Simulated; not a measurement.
# What other settings do to the phonons of BiB (model cell, started as layered BN type), part 2 of 2

Wanted: the effect of changed and faulty phonon settings on BiB (model cell, started as layered BN type).

DFT LDA, scalar-relativistic, plane waves, PAW.

So far, highest frequency on the path or at a solved wavevector (cm⁻¹): step 3 (response at finite wavevector) 476.

The structure was built from a prototype and need not be the compound's stable phase.

## 5. Test: response accuracy high

The change under test: response accuracy high. The key sets when the response loops end. Against the base run the input also has a 2×2×2 q mesh.

Input file input.yaml:

```yaml
crystal:
  lattice:
    - [4.1624801381, -2.9003e-06, 0.0]
    - [-2.0812375574, 3.6048149925, 0.0]
    - [0.0, 0.0, 5.3326373303]
  atoms:
    - { symbol: B, position: [0.3333333333, 0.6666666667, 0.25] }
    - { symbol: B, position: [0.6666666667, 0.3333333333, 0.75] }
    - { symbol: Bi, position: [0.6666666667, 0.3333333333, 0.25] }
    - { symbol: Bi, position: [0.3333333333, 0.6666666667, 0.75] }
kpoints:
  mp_grid: { grid: [12, 12, 8] }
hamiltonian:
  xc: lda
scf:
  occupations: { method: methfessel_paxton, width: 0.2 }
output:
  eigenvalues: true
phonons:
  method: dfpt
  qmesh: [2, 2, 2]
  temperatures: { t_max: 1000, t_step: 50 }
  qpath:
    path:
      - [[0.0, 0.0, 0.0], [0.5, 0.0, 0.0], [0.33333333, 0.33333333, 0.0], [0.0, 0.0, 0.0], [0.0, 0.0, 0.5], [0.5, 0.0, 0.5], [0.33333333, 0.33333333, 0.5], [0.0, 0.0, 0.5]]
      - [[0.5, 0.0, 0.5], [0.5, 0.0, 0.0]]
      - [[0.33333333, 0.33333333, 0.5], [0.33333333, 0.33333333, 0.0]]
    npoints: 10
  response_accuracy: high
```

Run with:

```
$ dft run input.yaml --threads 4 --pin off --max-ram 7168MiB --backend cpu --events-out ev --progress --plain --runs-dir out
```

Numbers of over 12 decimals in the logs are rounded to 6 here.

The log of the run:

```text
[...]
Crystal: 4 atoms, lattice volume = 80.016 Å³
Basis set: ecut = 420 eV, 1559 PW (Γ), exchange–correlation on 60×60×72 points (8 copies of the dense FFT grid, shifted against one another)
Bands: 22, of which v1, the nominal top of the filled ones, is band 18 counted from 1 (17 counted from 0)
Symmetry: 24 space group operations
k-points: 95 of 1152
[...]
SCF iter   1: F=—  HF=-24466.469335 eV  |F-HF|=—  |Δ(HF+E_count)|=         —  Δρ=7.19e-3  dr2=5.85e-2  ethr=1.77e-3  ⟨swp⟩=5.1  Hψ=9639  notcnv=0
[...]
SCF iter   8: F=-24466.452025 eV  HF=-24466.452025 eV  |F-HF|=3.64e-12  |Δ(HF+E_count)|=  1.75e-10  S|Δr|=    0.00e0  Δρ=6.82e-8  dr2=2.27e-12  ethr=1.00e-12  ⟨swp⟩=6.6  Hψ=11415  notcnv=0
SCF 1 converged in 8 iterations: F = -24466.452025 eV  dr2 = 2.27e-12
[...]
SCF iter   5: F=-24466.452025 eV  HF=-24466.452025 eV  |F-HF|=3.64e-12  |Δ(HF+E_count)|=  7.28e-12  S|Δr|=    0.00e0  Δρ=1.06e-7  dr2=8.26e-12  ethr=1.00e-12  ⟨swp⟩=2.0  Hψ=4937  notcnv=0
SCF 2 converged in 5 iterations: F = -24466.452025 eV  dr2 = 8.26e-12
[...]
SCF converged after 8 iterations
[...]
Free energy (F): -24466.452025 eV
[...]
Internal energy: -24466.453569 eV  (E = F + TS)
E sigma→0 (E₀):  -24466.452411 eV
Entropy (-TS):   0.001544 eV (0.386 meV/atom)
Fermi energy:    10.358807 eV
[...]
--- Band table (eV; the first three rows and the last of 95) ---
  k-point 0: bands = [... 14 lower, 7.7741, 7.7741, 10.3778, 10.3778, 10.8010, 11.1391, 12.4827, 12.4827]
  k-point 1: bands = [... 14 lower, 7.8502, 7.8502, 9.9679, 10.2444, 10.2444, 12.0360, 12.5391, 12.5391]
  k-point 2: bands = [... 14 lower, 8.0733, 8.0733, 9.1053, 9.8840, 9.8840, 12.6723, 12.7266, 12.7266]
  k-point 94: bands = [... 14 lower, 5.8673, 5.8673, 11.4893, 11.4893, 12.5282, 12.5282, 13.8387, 13.8387]
[...]
ASR residual: 5.151e-5 → 0.000e0 eV/Å²; symmetrization residual: 1.155e-8 eV/Å²
  ASR residual per site (eV/Å²): 1.05e-5 1.05e-5 5.15e-5 5.15e-5
[...]
--- Phonons (arbitrary-q DFPT): 4 irreducible q on the 2×2×2 mesh ---
[...]
interpolated dispersion: 93 rows × 12 modes
[...]
```

Wall time 2.6 min (4 threads of Intel Xeon 6975P-C (Granite Rapids), shared host); peak memory 2.2 GiB; 10 min of CPU time.

Numbers from this step:

```yaml
sum_rule_residual_before_enforcement: 5.15e-5 eV/Å²
```

Frequencies (cm⁻¹) solved at each irreducible wavevector; negative means imaginary. Frequencies by wavevector, by row:

```
q in reciprocal lattice units  star  mode 1  mode 2  mode 3  mode 4  mode 10  mode 11  mode 12
                        0 0 0     1  -135.1   -90.4       0       0    459.6    475.6    475.6
                     0 0 -0.5     1      50      50      50      50    466.7    466.7    466.7
                     0 -0.5 0     3  -125.2   -90.4    34.6    88.9    413.4    439.2    443.8
                  0 -0.5 -0.5     3    47.8    47.8    66.8    66.8    423.9    439.3    439.3
```

Patterns of degenerate modes are one choice out of their space. The modes at Γ (shares of kinetic energy by element, %) (negative means imaginary):

```
mode  frequency (cm⁻¹)  symmetry  B %  Bi %
   1            -135.1       A2u   95     5
   2             -90.4       B1g   51    49
   3               0.0  acoustic    5    95
   4               0.0  acoustic    5    95
   5               0.0  acoustic    5    95
   6              76.0       E2g    4    96
   7              76.0       E2g    4    96
   8             144.4       B1g   49    51
   9             459.6       E1u   95     5
  10             459.6       E1u   95     5
  11             475.6       E2g   96     4
  12             475.6       E2g   96     4
```

With response accuracy high the modes at Γ move by less than 0.1 cm⁻¹.

## 6. Test: Methfessel-Paxton smearing 0.05 eV

The change under test: Methfessel-Paxton smearing 0.05 eV. Smearing changes how the states near the Fermi level or the gap screen a displacement. Against the base run the input also has a 2×2×2 q mesh.

input.yaml, as its differences from that of step 5:

```diff
@@ -15,3 +15,3 @@
 scf:
-  occupations: { method: methfessel_paxton, width: 0.2 }
+  occupations: { method: methfessel_paxton, width: 0.05 }
 output:
@@ -28,2 +28 @@
     npoints: 10
-  response_accuracy: high
```

The log of the run:

```text
[...]
Crystal: 4 atoms, lattice volume = 80.016 Å³
Basis set: ecut = 420 eV, 1559 PW (Γ), exchange–correlation on 60×60×72 points (8 copies of the dense FFT grid, shifted against one another)
Bands: 22, of which v1, the nominal top of the filled ones, is band 18 counted from 1 (17 counted from 0)
Symmetry: 24 space group operations
k-points: 95 of 1152
[...]
SCF iter   1: F=—  HF=-24466.469556 eV  |F-HF|=—  |Δ(HF+E_count)|=         —  Δρ=7.14e-3  dr2=5.74e-2  ethr=1.77e-3  ⟨swp⟩=6.0  Hψ=10286  notcnv=0
[...]
SCF iter   8: F=-24466.452541 eV  HF=-24466.452541 eV  |F-HF|=1.09e-11  |Δ(HF+E_count)|=  7.28e-12  S|Δr|=    0.00e0  Δρ=1.87e-8  dr2=1.65e-13  ethr=1.00e-12  ⟨swp⟩=6.9  Hψ=11334  notcnv=0
SCF 1 converged in 8 iterations: F = -24466.452541 eV  dr2 = 1.65e-13
[...]
SCF iter   6: F=-24466.452541 eV  HF=-24466.452541 eV  |F-HF|=1.09e-11  |Δ(HF+E_count)|=  1.46e-11  S|Δr|=    0.00e0  Δρ=5.04e-8  dr2=1.74e-12  ethr=1.00e-12  ⟨swp⟩=2.1  Hψ=4275  notcnv=0
SCF 2 converged in 6 iterations: F = -24466.452541 eV  dr2 = 1.74e-12
[...]
SCF converged after 8 iterations
[...]
Free energy (F): -24466.452541 eV
[...]
Internal energy: -24466.452567 eV  (E = F + TS)
E sigma→0 (E₀):  -24466.452547 eV
Entropy (-TS):   0.000026 eV (0.007 meV/atom)
Fermi energy:    10.339825 eV
[...]
--- Band table (eV; the first three rows and the last of 95) ---
  k-point 0: bands = [... 14 lower, 7.7743, 7.7743, 10.3778, 10.3778, 10.8029, 11.1398, 12.4826, 12.4826]
  k-point 1: bands = [... 14 lower, 7.8503, 7.8503, 9.9692, 10.2445, 10.2445, 12.0373, 12.5390, 12.5390]
  k-point 2: bands = [... 14 lower, 8.0735, 8.0735, 9.1065, 9.8841, 9.8841, 12.6736, 12.7265, 12.7265]
  k-point 94: bands = [... 14 lower, 5.8671, 5.8671, 11.4905, 11.4905, 12.5287, 12.5287, 13.8392, 13.8392]
[...]
ASR residual: 1.187e-5 → 0.000e0 eV/Å²; symmetrization residual: 3.881e-6 eV/Å²
  ASR residual per site (eV/Å²): 9.96e-6 9.96e-6 1.19e-5 1.19e-5
[...]
--- Phonons (arbitrary-q DFPT): 4 irreducible q on the 2×2×2 mesh ---
[...]
interpolated dispersion: 93 rows × 12 modes
[...]
```

Wall time 2.1 min (4 threads); peak memory 2.2 GiB; 7.9 min of CPU time.

Numbers from this step:

| Property | Result |
| --- | --- |
| sum-rule residual before enforcement | 1.19e-5 eV/Å² |
| lowest frequency on the path | -125.8 cm⁻¹ |
| highest frequency on the path or at a solved wavevector | 470.5 cm⁻¹ |
| highest optical mode at the zone centre (no LO-TO term) | 470.5 cm⁻¹ |
| lowest optical zone-centre mode | -125.8 cm⁻¹ |
| lowest mode on the q mesh (acoustic modes at Γ apart) | -125.8 cm⁻¹ |

Frequencies (cm⁻¹) solved at each irreducible wavevector; negative means imaginary. Frequencies by wavevector, by row:

```
q in reciprocal lattice units  star  mode 1  mode 2  mode 3  mode 4  mode 10  mode 11  mode 12
                        0 0 0     1  -125.8       0       0       0    461.3    470.5    470.5
                     0 0 -0.5     1    50.5    50.5    50.5    50.5    467.9    467.9    467.9
                     0 -0.5 0     3   -77.5   -56.7    34.5    89.6    414.6    436.1    446.8
                  0 -0.5 -0.5     3    48.7    48.7    67.2    67.2    425.2    440.2    440.2
```

Patterns of degenerate modes are one choice out of their space. The modes at Γ (shares of kinetic energy by element, %) (negative means imaginary):

```
mode  frequency (cm⁻¹)  symmetry  B %  Bi %
   1            -125.8       A2u   95     5
   2               0.0  acoustic    5    95
   3               0.0  acoustic    5    95
   4               0.0  acoustic    5    95
   5              76.4       E2g    4    96
   6              76.4       E2g    4    96
   7              97.1       B1g    0   100
   8             235.7       B1g  100     0
   9             461.3       E1u   95     5
  10             461.3       E1u   95     5
  11             470.5       E2g   96     4
  12             470.5       E2g   96     4
```

With Methfessel-Paxton smearing 0.05 eV the modes at Γ move by up to 187.4 cm⁻¹.

## 7. What came out

```yaml
highest_optical_mode_at_the_zone_centre_no_lo_to_term_base: 476 cm⁻¹
lowest_optical_zone_centre_mode_base: -135 cm⁻¹
highest_optical_mode_at_the_zone_centre_no_lo_to_term_response_accuracy_high: 476 cm⁻¹
lowest_optical_zone_centre_mode_response_accuracy_high: -135 cm⁻¹
highest_optical_mode_at_the_zone_centre_no_lo_to_term_methfessel_paxton_smearing_0p05_ev: 470 cm⁻¹
lowest_optical_zone_centre_mode_methfessel_paxton_smearing_0p05_ev: -126 cm⁻¹
```

Of the tests that ran, the largest move (187.4 cm⁻¹) comes with Methfessel-Paxton smearing 0.05 eV. With a key typed from memory the run was refused at the start: a misspelt key. With response accuracy high the modes at Γ move by less than 0.1 cm⁻¹. With Methfessel-Paxton smearing 0.05 eV the modes at Γ move by up to 187.4 cm⁻¹. The base run itself has imaginary modes: it ran to its end, but the structure is not a minimum. With no gap, or one that is small against the smearing, the frequencies hang on the k mesh and the smearing, most of all near Kohn anomalies. Spin-orbit coupling is left out, which can matter for the heavy elements here. The starting cell was built on a prototype and not taken from a measurement, so the phase need not exist. These are harmonic frequencies at zero temperature: anharmonic shifts, linewidths and thermal expansion are left out.

[Logs are printed without paths, hosts, clocks, repeated set-up lines and the standing remarks that a program may print on its own settings, such as how far it seeks lower states.]

[Hosts, paths, dates, database ids (printed as entryN), source tags and the programs' standing remarks are cut or masked in the printed files.]
